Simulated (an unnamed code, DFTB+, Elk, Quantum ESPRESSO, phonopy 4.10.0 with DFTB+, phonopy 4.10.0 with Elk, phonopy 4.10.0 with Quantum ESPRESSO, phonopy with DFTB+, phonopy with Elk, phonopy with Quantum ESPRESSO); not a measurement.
# SrOs (Pm-3m): frozen phonons in the unit cell

Aim: the zone-centre modes of SrOs (Pm-3m) from the forces on displaced atoms, in more than one program.

Main program and level: Quantum ESPRESSO 7.5; DFT PBE, scalar-relativistic, plane waves, SSSP efficiency pseudopotentials (first level).

Most raw output is cut from this account.

The structure was built from a prototype and need not be the compound's stable phase.

### 1. Set-up

It takes space group Pm-3m (No. 221, cubic). The conventional cell has a = 4.034 Å, b = 4.034 Å, c = 4.034 Å, α = 90.00°, β = 90.00°, γ = 90.00°. Nearest to Os lie 8 Sr at 3.49 Å. Nearest to Sr lie 8 Os at 3.49 Å. Farther neighbours are not listed.

### 2. A first look

A cheap run with smearing and empty bands tells whether the crystal has a gap, which sets the smearing width and the k meshes later on.

This step: DFT PBE, scalar-relativistic, plane waves, PAW; PAW set soft_1 (unnamed code).

input.yaml reads:

```yaml
crystal:
  lattice:
    - [4.03398133, 0.0, 0.0]
    - [0.0, 4.03398133, 0.0]
    - [0.0, 0.0, 4.03398133]
  atoms:
    - { symbol: Os, position: [0.0, 0.0, 0.0] }
    - { symbol: Sr, position: [0.5, 0.5, 0.5] }
kpoints:
  mp_grid: { grid: [4, 4, 4] }
hamiltonian:
  xc: pbe
  pseudopotentials: { kind: paw, paw: { folder: soft_1 } }
scf:
  occupations: { method: gaussian, width: 0.1 }
output:
  forces: true
  stress: true
  eigenvalues: true
```

Run with:

```bash
dft run input.yaml --threads 2 --pin off --max-ram 5120MiB --backend cpu --events-out ev --progress --plain --runs-dir out
```

Elapsed: 0.4 s, on 2 threads of AMD EPYC 9R14 (Zen 4), shared host; peak memory 0.32 GiB.

Worked out from the results:

| Item | Value |
| --- | --- |
| pressure | -11.21 GPa |
| volume per atom | 32.82 Å³ |
| gap on the k-mesh | 0 eV |

No gap opens on this mesh, so smearing is kept; the start stands at -11 GPa.

### 3. The level's own cell, Quantum ESPRESSO PBE

A level has its own equilibrium cell, which is sought here; levels that aren't relaxed below take the first one's cell. Plane waves with SSSP efficiency potentials: the basis doesn't move with the atoms and converges with the cutoff.

This step: DFT PBE, scalar-relativistic, plane waves, SSSP efficiency pseudopotentials (Quantum ESPRESSO 7.5).

relax.py reads:

```python
import os
import numpy as np
from ase.io import read, write
from ase.calculators.espresso import Espresso, EspressoProfile
from ase.constraints import FixSymmetry
from ase.optimize import BFGS
from ase.filters import FrechetCellFilter

def calculator(label):
    return Espresso(profile=EspressoProfile(command='mpirun -n 2 pw.x -nk 2', pseudo_dir=os.path.abspath('pseudo')), directory=label,
                    pseudopotentials={'Os': 'Os.upf', 'Sr': 'Sr.upf'}, kpts=(10, 10, 10),
                    input_data=dict(ecutwfc=61.0, ecutrho=488.0, occupations='smearing', smearing='fd', degauss=0.00735, conv_thr=1e-10,
                                    mixing_beta=0.7, electron_maxstep=200, tprnfor=True, tstress=True))

atoms = read('POSCAR')
atoms.set_constraint(FixSymmetry(atoms, symprec=1e-3))
atoms.calc = calculator('relax')
opt = BFGS(FrechetCellFilter(atoms), trajectory='relax.traj')
if not opt.run(fmax=0.002, steps=80):
    raise RuntimeError('relaxation not converged')
print('cell', atoms.cell.cellpar().round(4), 'volume per atom', round(atoms.get_volume() / len(atoms), 4))
```

POSCAR reads:

```
Os Sr
 1.0000000000000000
     4.0339813299999996    0.0000000000000000    0.0000000000000000
     0.0000000000000000    4.0339813299999996    0.0000000000000000
     0.0000000000000000    0.0000000000000000    4.0339813299999996
 Os  Sr 
   1   1
Direct
  0.0000000000000000  0.0000000000000000  0.0000000000000000
  0.5000000000000000  0.5000000000000000  0.5000000000000000
```

Run with:

```bash
python relax.py
```

Relaxation path:

```
step  energy less that of the first step (eV)  volume (Å³)
   1                                   0.0000        65.64
   2                                  -0.1789        62.77
   3                                  -0.7957        46.50
   4                                  -0.7966        47.09
   5                                  -0.7967        46.93
```

```
conventional cell, symmetrised  before  after   change
                         a (Å)   4.034  3.607  -10.6 %
                         b (Å)   4.034  3.607  -10.6 %
                         c (Å)   4.034  3.607  -10.6 %
              volume (Å³/atom)   32.82  23.46  -28.5 %
```

Final coordinates:

```
CELL_PARAMETERS angstrom
3.60691 0.00000 0.00000
0.00000 3.60691 0.00000
0.00000 0.00000 3.60691
ATOMIC_POSITIONS crystal
Os 0.00000 0.00000 0.00000
Sr 0.50000 0.50000 0.50000
```

Numbers from this step:

| Quantity | Value |
| --- | --- |
| volume per atom | 23.46 Å³ |

The cutoff is raised for this step, since the stress converges more slowly than the forces and a low one would shrink the cell.

### 4. Forces on displaced atoms, Quantum ESPRESSO PBE (own cell)

At the zone centre all cells move alike, so single atoms of the unit cell are moved, by 0.02 Å along the few directions that symmetry leaves unlike.

forces.py reads:

```python
import os
import numpy as np
from ase.io import read, write
from ase.calculators.espresso import Espresso, EspressoProfile
from glob import glob

def calculator(label):
    return Espresso(profile=EspressoProfile(command='mpirun -n 2 pw.x -nk 2', pseudo_dir=os.path.abspath('pseudo')), directory=label,
                    pseudopotentials={'Os': 'Os.upf', 'Sr': 'Sr.upf'}, kpts=(10, 10, 10),
                    input_data=dict(ecutwfc=45.0, ecutrho=360.0, occupations='smearing', smearing='fd', degauss=0.00735, conv_thr=1e-10,
                                    mixing_beta=0.7, electron_maxstep=200, tprnfor=True, tstress=False))

forces = []
for name in sorted(glob('POSCAR-*')):
    atoms = read(name, format='vasp')
    atoms.calc = calculator(name.replace('POSCAR', 'disp'))
    forces.append(atoms.get_forces())
    print(name, 'energy', round(atoms.get_potential_energy(), 6), 'eV  largest force', round(float(abs(forces[-1]).max()), 5), 'eV/A', flush=True)
np.save('forces.npy', np.array(forces))
```

POSCAR reads:

```
Os Sr
 1.0000000000000000
     3.6069065999999985    0.0000000000000000    0.0000000000000000
     0.0000000000000000    3.6069065999999985    0.0000000000000000
     0.0000000000000000    0.0000000000000000    3.6069065999999985
 Os  Sr 
   1   1
Direct
  0.0000000000000000  0.0000000000000000  0.0000000000000000
  0.5000000000000000  0.5000000000000000  0.5000000000000000
```

displace.py reads:

```python
import phonopy
from phonopy.interface.calculator import read_crystal_structure, write_supercells_with_displacements

cell, info = read_crystal_structure('POSCAR', interface_mode='vasp')
ph = phonopy.Phonopy(cell, supercell_matrix=[1, 1, 1], primitive_matrix='P')
ph.generate_displacements(distance=0.02)
write_supercells_with_displacements('vasp', ph.supercell, ph.supercells_with_displacements)
ph.save('phonopy_disp.yaml')
print(len(ph.supercells_with_displacements), 'displaced supercells of', len(ph.supercell), 'atoms')
```

Run with:

```bash
python displace.py
python forces.py
```

The largest force component is 0.098 eV/Å. The forces are taken at 45 Ry, well under the cutoff of the relaxation, so they carry a larger basis error.

### 5. From forces to phonons, Quantum ESPRESSO PBE (own cell)

Forces over shifts give the constants, symmetry fills in the rest, and the drift of the forces is removed so that the acoustic modes vanish at Γ.

phonons.py reads:

```python
import numpy as np
import phonopy

ph = phonopy.load('phonopy_disp.yaml', produce_fc=False, is_nac=False)
f = np.load('forces.npy')
ph.forces = f - f.mean(axis=1, keepdims=True)
ph.produce_force_constants()
ph.symmetrize_force_constants()
ph.run_qpoints([[0, 0, 0]])
print('THz', np.round(ph.qpoints.frequencies[0], 3))
ph.set_irreps([0, 0, 0], degeneracy_tolerance=0.05)
ph.show_irreps()
```

Run with:

```bash
python phonons.py
```

Worked out from the results:

| Property | Result |
| --- | --- |
| highest optical zone-centre mode (no LO-TO term) | 149.0 cm⁻¹ |
| lowest optical zone-centre mode | 149.0 cm⁻¹ |

No LO-TO term; unit eigenvectors of the mass-weighted matrix. Modes at Γ, with each element's share of the kinetic energy:

```
mode  frequency (cm⁻¹)  symmetry  Os %  Sr %
   1               0.0       T1u    68    32
   2               0.0       T1u    68    32
   3               0.0       T1u    68    32
   4             149.0       T1u    32    68
   5             149.0       T1u    32    68
   6             149.0       T1u    32    68
```

Displacements in mode 4 (149.0 cm⁻¹), the largest set to 1:
```
Os1  0.00  0.00 -0.46
Sr2  0.00  0.00  1.00
```

The lowest optical mode at Γ lies at 149 cm⁻¹.

### 6. Displaced cells, Elk PBE

An all-electron basis needs no pseudopotential; its forces carry a basis error. Each shift is made both ways, which removes forces left at rest.

This step: DFT PBE, all-electron LAPW, scalar-relativistic valence (Elk 11.2.3 (patched)).

forces.py reads:

```python
import os
import numpy as np
from ase.io import read, write
from ase.calculators.elk import ELK, ElkProfile
from glob import glob

def calculator(label):
    return ELK(profile=ElkProfile(command='elk', sppath=os.path.abspath('species') + '/'), directory=label, tasks=[0], xctype=20, ngridk=np.array((12, 12, 12)),
               rgkmax=7.5, gmaxvr=14.0, lmaxo=8, lmaxapw=10, stype=3, swidth=0.00367, epspot=1e-8, epsengy=1e-6, maxscl=200, mixtype=3, nempty=6)

forces = []
for name in sorted(glob('POSCAR-*')):
    atoms = read(name, format='vasp')
    atoms.calc = calculator(name.replace('POSCAR', 'disp'))
    forces.append(atoms.get_forces())
    print(name, 'energy', round(atoms.get_potential_energy(), 6), 'eV  largest force', round(float(abs(forces[-1]).max()), 5), 'eV/A', flush=True)
np.save('forces.npy', np.array(forces))
```

POSCAR is that of step 4.

displace.py: that of step 4 with these lines changed.

```diff
@@ -5,3 +5,3 @@
 ph = phonopy.Phonopy(cell, supercell_matrix=[1, 1, 1], primitive_matrix='P')
-ph.generate_displacements(distance=0.02)
+ph.generate_displacements(distance=0.03, is_plusminus=True)
 write_supercells_with_displacements('vasp', ph.supercell, ph.supercells_with_displacements)
```

Run with:

```bash
python displace.py
OMP_NUM_THREADS=2 python forces.py
```

Numbers from this step:

* net force left over, by displaced cell: 0, 0, 0, 0 eV/Å

The largest force component is 0.16 eV/Å.

### 7. Force constants by phonopy, Elk PBE

phonons.py is that of step 5.

Run with:

```bash
python phonons.py
```

Numbers from this step:

* highest optical zone-centre mode (no LO-TO term): 153.8 cm⁻¹
* lowest optical zone-centre mode: 153.8 cm⁻¹

No LO-TO term; unit eigenvectors of the mass-weighted matrix. The modes at Γ (shares of kinetic energy by element, %):

```
mode  frequency (cm⁻¹)  symmetry  Os %  Sr %
   1               0.0       T1u    68    32
   2               0.0       T1u    68    32
   3               0.0       T1u    68    32
   4             153.8       T1u    32    68
   5             153.8       T1u    32    68
   6             153.8       T1u    32    68
```

The highest optical mode goes from 149 cm⁻¹ in the first level to 154 cm⁻¹ in the same cell.

### 8. The two compared: Quantum ESPRESSO PBE SSSP efficiency 45 (own cell) and Elk PBE

Both runs label their modes, so like is set beside like.

Worked out from the results:

* root-mean-square difference: 4.76 cm⁻¹
* largest difference: 4.76 cm⁻¹

Optical modes, paired by symmetry label. Frequencies side by side, by row:

```
q (reciprocal lattice)  mode  Quantum ESPRESSO PBE SSSP efficiency 45 (own cell) (cm⁻¹)  Elk PBE (cm⁻¹)
                 0 0 0     4                                                        149           153.8
                 0 0 0     5                                                        149           153.8
                 0 0 0     6                                                        149           153.8
```

The largest difference on the solved modes is 4.8 cm⁻¹, 3.2 % of the first level's highest frequency, on a mode that goes from 149 to 154 cm⁻¹.

### 9. Displaced cells, DFTB+ GFN1-xTB

Extended tight binding keeps a minimal basis and fitted matrix elements, to save cost against DFT; its parameters were fitted to molecules.

This step: GFN1-xTB tight binding, periodic (DFTB+ 25.1).

forces.py reads:

```python
import os
import numpy as np
from ase.io import read, write
from ase.calculators.dftb import Dftb
from glob import glob

def calculator(label):
    return Dftb(label=label, directory=label, kpts={'size': (8, 8, 8), 'gamma': True}, Hamiltonian_='xTB', Hamiltonian_Method='GFN1-xTB',
                Hamiltonian_SCCTolerance=1e-8, Hamiltonian_MaxSCCIterations=200, Hamiltonian_Filling='Fermi { Temperature [K] = 1160 }',
                Hamiltonian_Mixer='Broyden { MixingParameter = 0.2 }')

forces = []
for name in sorted(glob('POSCAR-*')):
    atoms = read(name, format='vasp')
    atoms.calc = calculator(name.replace('POSCAR', 'disp'))
    forces.append(atoms.get_forces())
    print(name, 'energy', round(atoms.get_potential_energy(), 6), 'eV  largest force', round(float(abs(forces[-1]).max()), 5), 'eV/A', flush=True)
np.save('forces.npy', np.array(forces))
```

POSCAR is that of step 6.

displace.py: that of step 6 with these lines changed.

```diff
@@ -5,3 +5,3 @@
 ph = phonopy.Phonopy(cell, supercell_matrix=[1, 1, 1], primitive_matrix='P')
-ph.generate_displacements(distance=0.03, is_plusminus=True)
+ph.generate_displacements(distance=0.02)
 write_supercells_with_displacements('vasp', ph.supercell, ph.supercells_with_displacements)
```

Run with:

```bash
python displace.py
OMP_NUM_THREADS=2 python forces.py
```

Numbers from this step:

| Property | Result |
| --- | --- |
| net force left over, by displaced cell | 0, 0 eV/Å |

The largest force component is 0.100 eV/Å.

### 10. From forces to phonons, DFTB+ GFN1-xTB

phonons.py is that of step 7.

Run with:

```bash
python phonons.py
```

Numbers from this step:

```yaml
highest_optical_zone_centre_mode_no_lo_to_term: 150.2 cm⁻¹
lowest_optical_zone_centre_mode: 150.2 cm⁻¹
```

No LO-TO term; unit eigenvectors of the mass-weighted matrix. Modes at Γ, with each element's share of the kinetic energy:

```
mode  frequency (cm⁻¹)  symmetry  Os %  Sr %
   1               0.0       T1u    68    32
   2               0.0       T1u    68    32
   3               0.0       T1u    68    32
   4             150.2       T1u    32    68
   5             150.2       T1u    32    68
   6             150.2       T1u    32    68
```

The highest optical mode goes from 149.0 cm⁻¹ in the first level to 150.2 cm⁻¹ in the same cell, which was relaxed with PBE and not with GFN1-xTB.

### 11. Side by side: Quantum ESPRESSO PBE SSSP efficiency 45 (own cell) and DFTB+ GFN1-xTB

Modes are paired by rank here, not by symmetry.

Worked out from the results:

| Item | Value |
| --- | --- |
| root-mean-square difference | 1.18 cm⁻¹ |
| largest difference | 1.18 cm⁻¹ |

Mode numbers are those of the first run; the acoustic modes at Γ are left out. Frequencies side by side, by row:

```
q (reciprocal lattice)  mode  Quantum ESPRESSO PBE SSSP efficiency 45 (own cell) (cm⁻¹)  DFTB+ GFN1-xTB (cm⁻¹)
                 0 0 0     4                                                        149                  150.2
                 0 0 0     5                                                        149                  150.2
                 0 0 0     6                                                        149                  150.2
```

The largest difference on the solved modes is 1.18 cm⁻¹, 0.79 % of the first level's highest frequency.

### 12. The ladder

Results are set side by side.

Optical modes at the zone centre, no LO-TO term. Levels:

```
                                             level  volume (Å³/atom)  highest (cm⁻¹)  median (cm⁻¹)  lowest optical (cm⁻¹)  imaginary modes
Quantum ESPRESSO PBE SSSP efficiency 45 (own cell)             23.46             149            149                    149                0
                                           Elk PBE             23.46           153.8          153.8                  153.8                0
                                    DFTB+ GFN1-xTB             23.46           150.2          150.2                  150.2                0
```

The highest mode spans 149.0 to 153.8 cm⁻¹ over the rows.

### 13. Summary of results

| Item | Value |
| --- | --- |
| space group after relaxation | Pm-3m |
| highest and lowest optical mode, Quantum ESPRESSO PBE SSSP efficiency 45 (own cell) | 149 and 149 cm⁻¹ |
| highest and lowest optical mode, Elk PBE | 154 and 154 cm⁻¹ |
| highest and lowest optical mode, DFTB+ GFN1-xTB | 150 and 150 cm⁻¹ |
| highest optical zone-centre mode (no LO-TO term) (first level) | 149.0 cm⁻¹ |

What this shows: With Quantum ESPRESSO PBE the optical modes of SrOs at the zone centre lie at 149 cm⁻¹, so it is stable at Γ. In the first level's cell, DFTB+ GFN1-xTB misses Quantum ESPRESSO PBE SSSP efficiency 45 by 0.79 %, and Elk PBE, the farthest, misses it by 3.2 % of its highest frequency (root mean square). Elk PBE and DFTB+ GFN1-xTB stand 2.4 % apart by the same measure. Elk is the one all-electron program here; DFTB+ GFN1-xTB comes nearest to it, within 2.4 %. The levels ran on unlike k meshes (10×10×10, 12×12×12 and 8×8×8), which enters the differences in a metal. Where modes are paired by rank, a crossing of modes can hide larger changes than these shares show. No row of the table has an imaginary mode at the zone centre; other wavevectors were not solved. Fitted and semiempirical models are trusted only near the systems that they were fitted to. These are harmonic frequencies at zero temperature: anharmonic shifts and linewidths and thermal expansion are left out. Spin-orbit coupling is left out, which can matter for the heavy elements here. In a metal the frequencies hang on the k mesh and the smearing, most of all near Kohn anomalies. The structure is a hypothetical one, built on a prototype. The electrons are smeared by 0.0999611 and 0.1 eV in the forces, which acts like an electron temperature; in a metal or semimetal, modes can move by several per cent with it and with the k mesh.

[Host names and launcher messages were left out of these logs when they were recorded.]

[Logs are printed without paths, hosts, clocks, repeated set-up lines and the standing remarks that a program may print on its own settings, such as how far it seeks lower states.]

[Hosts, paths, dates, database ids (printed as entryN), source tags and the programs' standing remarks are cut or masked in the printed files.]
